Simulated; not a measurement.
# Nb(100) / 6.0 Å vacuum / W(100): current against voltage, part 2 of 2

How does Nb(100) / 6.0 Å vacuum / W(100) conduct as the bias rises, and where does the voltage fall?

unnamed code; plane-wave DFT, LDA, PAW files; density and current solved under bias between two reservoirs (Landauer), atoms on ideal sites; PAW set soft_1 (the session's first sound run).

So far. Step 2 (Under bias): The biased cycles converged, and the potential of a lead differs from one period to the next by at most 94 meV, more than the few hundredths of an eV wanted.

## Step 4: The same junction, with changed settings: hamiltonian.xc = "r2scan" and basis.xc_grid = 2

A repeat with a changed input, to see how far the result depends on it.

This step: plane-wave DFT, r2SCAN, PAW files; density and current solved under bias between two reservoirs (Landauer), atoms on ideal sites; changed: hamiltonian.xc = "r2scan", basis.xc_grid = 2; PAW set soft_1.

File input.yaml:

```yaml
crystal:
  lattice:
    - [3.3063, 0.0, 0.0]
    - [0.0, 3.3063, 0.0]
    - [0.0, 0.0, 66.3417655381]
  atoms:
    - { symbol: Nb, position: [0.0, 0.0, 0.1055142254] }
    - { symbol: Nb, position: [0.5, 0.5, 0.130432917] }
    - { symbol: Nb, position: [0.0, 0.0, 0.1553516087] }
    - { symbol: Nb, position: [0.5, 0.5, 0.1802703004] }
    - { symbol: Nb, position: [0.0, 0.0, 0.205188992] }
    - { symbol: Nb, position: [0.5, 0.5, 0.2301076837] }
    - { symbol: Nb, position: [0.0, 0.0, 0.2550263754] }
    - { symbol: Nb, position: [0.5, 0.5, 0.279945067] }
    - { symbol: Nb, position: [0.0, 0.0, 0.3048637587] }
    - { symbol: Nb, position: [0.5, 0.5, 0.3297824504] }
    - { symbol: Nb, position: [0.0, 0.0, 0.354701142] }
    - { symbol: Nb, position: [0.5, 0.5, 0.3796198337] }
    - { symbol: Nb, position: [0.0, 0.0, 0.4045385254] }
    - { symbol: Nb, position: [0.5, 0.5, 0.429457217] }
    - { symbol: Nb, position: [0.0, 0.0, 0.4543759087] }
    - { symbol: W, position: [0.0, 0.0, 0.5448166733] }
    - { symbol: W, position: [0.5, 0.5, 0.5666709921] }
    - { symbol: W, position: [0.0, 0.0, 0.5885253109] }
    - { symbol: W, position: [0.5, 0.5, 0.6103796298] }
    - { symbol: W, position: [0.0, 0.0, 0.6322339486] }
    - { symbol: W, position: [0.5, 0.5, 0.6540882675] }
    - { symbol: W, position: [0.0, 0.0, 0.6759425863] }
    - { symbol: W, position: [0.5, 0.5, 0.6977969051] }
    - { symbol: W, position: [0.0, 0.0, 0.719651224] }
    - { symbol: W, position: [0.5, 0.5, 0.7415055428] }
    - { symbol: W, position: [0.0, 0.0, 0.7633598616] }
    - { symbol: W, position: [0.5, 0.5, 0.7852141805] }
    - { symbol: W, position: [0.0, 0.0, 0.8070684993] }
    - { symbol: W, position: [0.5, 0.5, 0.8289228181] }
    - { symbol: W, position: [0.0, 0.0, 0.850777137] }
    - { symbol: W, position: [0.5, 0.5, 0.8726314558] }
    - { symbol: W, position: [0.0, 0.0, 0.8944857746] }
kpoints:
  mp_grid: { grid: [6, 6, 1] }
hamiltonian:
  xc: r2scan
  pseudopotentials: { kind: paw, paw: { folder: soft_1 } }
scf:
  occupations: { method: fermi_dirac, width: 0.1 }
  max_iter: 80
output:
  current_voltage:
    leads: [[6, 8], [22, 24]]
    bias: [0.8, -0.8, 1.6, -1.6]
    kmesh: [14, 14]
    de: 0.036
    electrode_ends: [14, 15]
  write_potential: true
  write_density: true
  volumetric_format: npy
basis:
  xc_grid: 2
```

Run with:

```
$ dft run input.yaml --threads 4 --pin off --max-ram 15360MiB --backend cpu --events-out ev --progress --plain --runs-dir out
```

Numbers of over 12 decimals in the logs are rounded to 6 here.

Output:

```text
[...]
Crystal: 32 atoms, lattice volume = 725.223 Å³
Basis set: ecut = 500 eV, 18289 PW (Γ), exchange–correlation on 50×50×972 points (8 copies of the dense FFT grid, shifted against one another)
Bands: 260, of which v1, the nominal top of the filled ones, is band 217 counted from 1 (216 counted from 0)
Symmetry: 8 space group operations
[...]
k-points: 10 of 36
[...]
SCF iter   1: F=—  HF=-245229.307626 eV  |F-HF|=—  |Δ(HF+E_count)|=         —  Δρ=7.01e-2  dr2=8.37e2  dr2_τ=2.05e0  ethr=3.10e-3  ⟨swp⟩=8.6  Hψ=11555  notcnv=0  defer=1
[...]
SCF iter  12: F=-245213.090332 eV  HF=-245213.090332 eV  |F-HF|=6.09e-8  |Δ(HF+E_count)|=   5.14e-8  Δρ=1.61e-6  dr2=8.59e-8  dr2_τ=5.87e-9  ethr=2.31e-11  ⟨swp⟩=14.9  Hψ=10849  notcnv=0
SCF 1 converged in 12 iterations: F = -245213.090332 eV  dr2 = 8.59e-8
[...]
bias +0 V, iteration  1: dr2 2.10e-1 eV, mean Fermi level 14.0139 eV
bias +0 V, iteration  2: dr2 1.30e-3 eV, mean Fermi level 14.0147 eV
bias +0 V, iteration  3: dr2 6.80e-4 eV, mean Fermi level 14.0148 eV
bias +0 V, iteration  4: dr2 1.95e-4 eV, mean Fermi level 14.0150 eV
bias +0 V, iteration  5: dr2 1.03e-5 eV, mean Fermi level 14.0151 eV
bias +0 V, iteration  6: dr2 2.97e-7 eV, mean Fermi level 14.0151 eV
bias +0 V, iteration  7: dr2 1.55e-8 eV, mean Fermi level 14.0151 eV
bias +0.8 V, iteration  1: dr2 1.63e3 eV, mean Fermi level 13.9290 eV
bias +0.8 V, iteration  2: dr2 9.62e1 eV, mean Fermi level 13.9949 eV
bias +0.8 V, iteration  3: dr2 1.20e1 eV, mean Fermi level 14.0211 eV
bias +0.8 V, iteration  4: dr2 1.64e-1 eV, mean Fermi level 14.0205 eV
bias +0.8 V, iteration  5: dr2 7.83e-3 eV, mean Fermi level 14.0203 eV
bias +0.8 V, iteration  6: dr2 1.37e-3 eV, mean Fermi level 14.0195 eV
bias +0.8 V, iteration  7: dr2 1.33e-4 eV, mean Fermi level 14.0192 eV
bias +0.8 V, iteration  8: dr2 8.09e-6 eV, mean Fermi level 14.0191 eV
bias +0.8 V, iteration  9: dr2 2.80e-6 eV, mean Fermi level 14.0191 eV
bias +0.8 V, iteration 10: dr2 8.66e-8 eV, mean Fermi level 14.0190 eV
bias -0.8 V, iteration  1: dr2 1.10e4 eV, mean Fermi level 14.1898 eV
bias -0.8 V, iteration  2: dr2 3.58e2 eV, mean Fermi level 14.0567 eV
bias -0.8 V, iteration  3: dr2 2.01e1 eV, mean Fermi level 14.0349 eV
bias -0.8 V, iteration  4: dr2 7.56e-1 eV, mean Fermi level 14.0166 eV
bias -0.8 V, iteration  5: dr2 1.63e-1 eV, mean Fermi level 14.0118 eV
bias -0.8 V, iteration  6: dr2 4.12e-2 eV, mean Fermi level 14.0109 eV
bias -0.8 V, iteration  7: dr2 1.54e-3 eV, mean Fermi level 14.0102 eV
bias -0.8 V, iteration  8: dr2 1.14e-3 eV, mean Fermi level 14.0098 eV
bias -0.8 V, iteration  9: dr2 2.39e-4 eV, mean Fermi level 14.0098 eV
bias -0.8 V, iteration 10: dr2 8.63e-6 eV, mean Fermi level 14.0098 eV
bias -0.8 V, iteration 11: dr2 5.91e-7 eV, mean Fermi level 14.0098 eV
bias -0.8 V, iteration 12: dr2 2.51e-7 eV, mean Fermi level 14.0098 eV
bias -0.8 V, iteration 13: dr2 7.27e-8 eV, mean Fermi level 14.0098 eV
bias +1.6 V, iteration  1: dr2 1.18e4 eV, mean Fermi level 13.8563 eV
bias +1.6 V, iteration  2: dr2 1.09e3 eV, mean Fermi level 13.9461 eV
bias +1.6 V, iteration  3: dr2 2.96e1 eV, mean Fermi level 14.0322 eV
bias +1.6 V, iteration  4: dr2 1.03e0 eV, mean Fermi level 14.0165 eV
bias +1.6 V, iteration  5: dr2 6.15e-1 eV, mean Fermi level 14.0268 eV
bias +1.6 V, iteration  6: dr2 5.80e-3 eV, mean Fermi level 14.0254 eV
bias +1.6 V, iteration  7: dr2 1.39e-3 eV, mean Fermi level 14.0265 eV
bias +1.6 V, iteration  8: dr2 4.11e-3 eV, mean Fermi level 14.0263 eV
bias +1.6 V, iteration  9: dr2 6.61e-5 eV, mean Fermi level 14.0265 eV
bias +1.6 V, iteration 10: dr2 9.90e-6 eV, mean Fermi level 14.0265 eV
[...]
bias -1.6 V, iteration  4: dr2 2.14e1 eV, mean Fermi level 14.0093 eV
bias -1.6 V, iteration  5: dr2 3.47e0 eV, mean Fermi level 14.0198 eV
bias -1.6 V, iteration  6: dr2 3.45e-1 eV, mean Fermi level 14.0153 eV
bias -1.6 V, iteration  7: dr2 3.46e-2 eV, mean Fermi level 14.0151 eV
bias -1.6 V, iteration  8: dr2 3.17e-2 eV, mean Fermi level 14.0121 eV
bias -1.6 V, iteration  9: dr2 1.23e-3 eV, mean Fermi level 14.0124 eV
bias -1.6 V, iteration 10: dr2 2.27e-4 eV, mean Fermi level 14.0126 eV
bias -1.6 V, iteration 11: dr2 3.03e-5 eV, mean Fermi level 14.0127 eV
bias -1.6 V, iteration 12: dr2 6.81e-6 eV, mean Fermi level 14.0126 eV
bias -1.6 V, iteration 13: dr2 1.97e-6 eV, mean Fermi level 14.0126 eV
bias -1.6 V, iteration 14: dr2 3.05e-7 eV, mean Fermi level 14.0126 eV
bias -1.6 V, iteration 15: dr2 7.48e-8 eV, mean Fermi level 14.0126 eV
transmission: 133 of 1296 steps passed
transmission: 261 of 1296 steps passed
[...]
transmission: 1332 of 1332 steps passed
[...]
SCF converged after 12 iterations
Free energy (F): -245213.090332 eV
[...]
Internal energy: -245212.080173 eV  (E = F + TS)
E sigma→0 (E₀):  -245212.585252 eV
Entropy (-TS):   -1.010159 eV (-31.567 meV/atom)
Fermi energy:    14.009461 eV
[...]
--- Band table (eV; the first three rows and the last of 10) ---
  k-point 0: bands = [... 213 lower, 14.2614, 14.2614, 14.2637, 14.2637, 14.3202, 14.3817, 14.3817, 14.3874, ... 39 higher]
  k-point 1: bands = [... 213 lower, 14.0717, 14.0808, 14.0853, 14.1066, 14.1220, 14.1309, 14.2108, 14.2697, ... 39 higher]
  k-point 2: bands = [... 213 lower, 14.0538, 14.1119, 14.1546, 14.2351, 14.2555, 14.2596, 14.3637, 14.3704, ... 39 higher]
  k-point 9: bands = [... 213 lower, 14.1558, 14.7389, 14.7389, 14.7686, 14.8002, 14.8931, 15.0139, 15.0903, ... 39 higher]
--- Current–voltage curve ---
[...]
electrodes : end at 30.14 and 36.14 Å
  density    : 395 bands, filled at a thermal energy of 1.000e-1 eV; current at 300 K
[...]
-0.8    -5.5882e-6          -4.4135e-6           -5.5686e-6       1.8611e-8     -0.764          -8.93e-3           52.5   13
[...]
-1.6    -7.9862e-6          -6.2206e-6           -8.0141e-6       3.3508e-9     -1.563          -2.42e-2           49.1   15
  At 0 V the conductance is 6.6292e-6 S, 6.0642e13 S/m².
```

The job ended after 72 min (4 threads of Arm Neoverse V1, shared host; peak memory 8 GiB).

Numbers from this step:

```
free energy                               : -245213.0903 eV
energy at zero smearing                   : -245212.5853 eV
Fermi energy                              : 14.01 eV
conductance at 0 V                        : 6.06e13 S/m²
conductance at 0 V per cell               : 0.08556 G₀
current at 0.8 V                          : 4.86e-6 A
voltage drop at 0.8 V                     : 0.7424 V
current at -0.8 V                         : -5.59e-6 A
voltage drop at -0.8 V                    : -0.7642 V
current at 1.6 V                          : 9.09e-6 A
voltage drop at 1.6 V                     : 1.527 V
current at -1.6 V                         : -7.99e-6 A
voltage drop at -1.6 V                    : -1.563 V
I/V at the lowest positive bias, per cell : 0.07847 G₀
```

Cell area 10.932 Å². Table of current through one cell, I by bias:

| bias (V) | current through one cell, I (μA) |
| --- | --- |
| -1.60 | -7.99 |
| -0.80 | -5.59 |
| 0.00 | 0 |
| 0.80 | 4.86 |
| 1.60 | 9.09 |

Curves for up to five of the biases; the window between the two Fermi levels is ±V/2. Transmission per spin, zone mean against energy, zero at the mean Fermi level; read off at these points:

| energy (eV) | 0 V | 0.8 V | -0.8 V | 1.6 V | -1.6 V |
| --- | --- | --- | --- | --- | --- |
| -1.00 | - | - | - | 0.00176 | 0.0296 |
| -0.90 | - | - | - | 0.0214 | 0.0335 |
| -0.80 | - | - | - | 0.00418 | 0.0493 |
| -0.70 | - | - | - | 0.0103 | 0.0553 |
| -0.60 | - | 0.0277 | 0.0385 | 0.0100 | 0.0694 |
| -0.50 | - | 0.0189 | 0.0479 | 0.0153 | 0.0544 |
| -0.40 | - | 0.0243 | 0.0577 | 0.0192 | 0.0411 |
| -0.30 | - | 0.0657 | 0.0598 | 0.0533 | 0.0378 |
| -0.29 | - | 0.0757 | 0.0610 | 0.0635 | 0.0371 |
| -0.20 | 0.0509 | 0.0528 | 0.0809 | 0.0769 | 0.0317 |
| -0.14 | 0.0626 | 0.0452 | 0.121 | 0.0616 | 0.0291 |
| -0.10 | 0.0778 | 0.0449 | 0.103 | 0.0630 | 0.0257 |
| 0.00 | 0.0887 | 0.0883 | 0.0814 | 0.125 | 0.0245 |
| 0.10 | 0.0865 | 0.0884 | 0.0758 | 0.116 | 0.0425 |
| 0.14 | 0.0911 | 0.110 | 0.0696 | 0.129 | 0.0479 |
| 0.20 | 0.0954 | 0.111 | 0.111 | 0.0878 | 0.0660 |
| 0.25 | 0.132 | 0.112 | 0.130 | 0.0729 | 0.0949 |
| 0.30 | - | 0.110 | 0.110 | 0.0872 | 0.108 |
| 0.40 | - | 0.118 | 0.127 | 0.127 | 0.0755 |
| 0.50 | - | 0.129 | 0.142 | 0.110 | 0.0882 |
| 0.60 | - | 0.148 | 0.160 | 0.116 | 0.109 |
| 0.70 | - | - | - | 0.121 | 0.106 |
| 0.80 | - | - | - | 0.138 | 0.0946 |
| 0.90 | - | - | - | 0.151 | 0.117 |
| 0.94 | - | - | - | 0.149 | 0.134 |
| 1.00 | - | - | - | 0.118 | 0.122 |

The open channels of the leads at 0 V, zone mean by energy, zero at the Fermi level:

| energy (eV) | channels left | channels right |
| --- | --- | --- |
| -0.288 | 3.26 | 1.21 |
| -0.252 | 3.22 | 1.21 |
| -0.216 | 3.18 | 1.26 |
| -0.180 | 2.97 | 1.32 |
| -0.144 | 2.89 | 1.48 |
| -0.108 | 2.89 | 1.47 |
| -0.072 | 2.87 | 1.47 |
| -0.036 | 2.73 | 1.53 |
| 0.000 | 2.73 | 1.65 |
| 0.036 | 2.73 | 1.67 |
| 0.072 | 2.57 | 1.73 |
| 0.108 | 2.44 | 1.86 |
| 0.144 | 2.44 | 1.86 |
| 0.180 | 2.16 | 1.90 |
| 0.216 | 2.08 | 1.98 |
| 0.252 | 1.87 | 2 |
| 0.288 | 1.85 | 2.02 |

Table of Hartree potential energy less that at 0 V, planar mean by z:

| z (Å) | 0.8 V (eV) | -0.8 V (eV) | 1.6 V (eV) | -1.6 V (eV) |
| --- | --- | --- | --- | --- |
| 0.0 | 0.0168 | -0.0141 | 0.0436 | -0.0161 |
| 2.5 | 0.228 | -0.226 | 0.466 | -0.437 |
| 5.0 | 0.405 | -0.406 | 0.815 | -0.798 |
| 7.5 | 0.403 | -0.405 | 0.811 | -0.802 |
| 10.0 | 0.403 | -0.404 | 0.810 | -0.801 |
| 12.5 | 0.403 | -0.405 | 0.809 | -0.801 |
| 15.0 | 0.401 | -0.403 | 0.807 | -0.800 |
| 17.5 | 0.393 | -0.396 | 0.795 | -0.793 |
| 20.0 | 0.386 | -0.399 | 0.786 | -0.795 |
| 22.5 | 0.377 | -0.382 | 0.774 | -0.783 |
| 25.0 | 0.383 | -0.399 | 0.772 | -0.795 |
| 27.5 | 0.362 | -0.361 | 0.726 | -0.743 |
| 30.0 | 0.352 | -0.303 | 0.718 | -0.713 |
| 32.5 | 0.0170 | -0.00791 | 0.0259 | -0.233 |
| 35.0 | -0.354 | 0.319 | -0.724 | 0.739 |
| 37.5 | -0.366 | 0.343 | -0.741 | 0.743 |
| 40.0 | -0.365 | 0.361 | -0.758 | 0.766 |
| 42.5 | -0.361 | 0.371 | -0.756 | 0.771 |
| 45.0 | -0.362 | 0.377 | -0.746 | 0.775 |
| 47.5 | -0.375 | 0.380 | -0.754 | 0.780 |
| 50.0 | -0.385 | 0.386 | -0.772 | 0.787 |
| 52.5 | -0.391 | 0.391 | -0.780 | 0.793 |
| 55.0 | -0.396 | 0.394 | -0.788 | 0.796 |
| 57.5 | -0.396 | 0.394 | -0.788 | 0.797 |
| 60.0 | -0.399 | 0.398 | -0.795 | 0.804 |
| 62.5 | -0.305 | 0.307 | -0.601 | 0.623 |
| 65.0 | -0.0971 | 0.0997 | -0.184 | 0.210 |

With the changed settings the conductance at 0 V moves by -0.90 % from the earlier run's 6.1e13 S/m².

## Step 5: What came out

- conductance at 0 V: 6.1e13 S/m²
- current density at -1.6 V: -6.66e13 A/m²
- current density at -0.8 V: -5.05e13 A/m²
- current density at 0.8 V: 4.55e13 A/m²
- current density at 1.6 V: 8.61e13 A/m²
- voltage drop at 1.6 V: 1.54 V

The junction passes 8.6e13 A/m² at 1.6 V and has a conductance of 6.1e13 S/m² at 0 V. With 0.086 G0 per surface cell the junction lies between tunnelling and contact. 96.1 % of the bias falls between the cuts in the two leads at 1.6 V, the rest at the reservoirs. From 0.8 to 1.6 V in size, I/V changes by a factor of 0.95 on the positive branch (near linear) and 0.66 on the negative one (sublinear). At ±1.6 V the current is 1.3 times larger when the lower lead has the higher Fermi level, and the half mesh gives the same sense (1.4). The leads' potential fails to repeat by up to 94 meV, more than the few hundredths of an eV wanted. On every other k-point the current differs by up to 16 % (at -1.6 V), so the mesh isn't converged. Spin-orbit coupling is left out, which matters for W. W(100) is stretched by 4.5 % in plane to fit Nb(100), at its own atomic volume.

[Logs are printed without paths, hosts, clocks, repeated set-up lines and the standing remarks that a program may print on its own settings, such as how far it seeks lower states.]

[Hosts, paths, dates, database ids (printed as entryN), source tags and the programs' standing remarks are cut or masked in the printed files.]
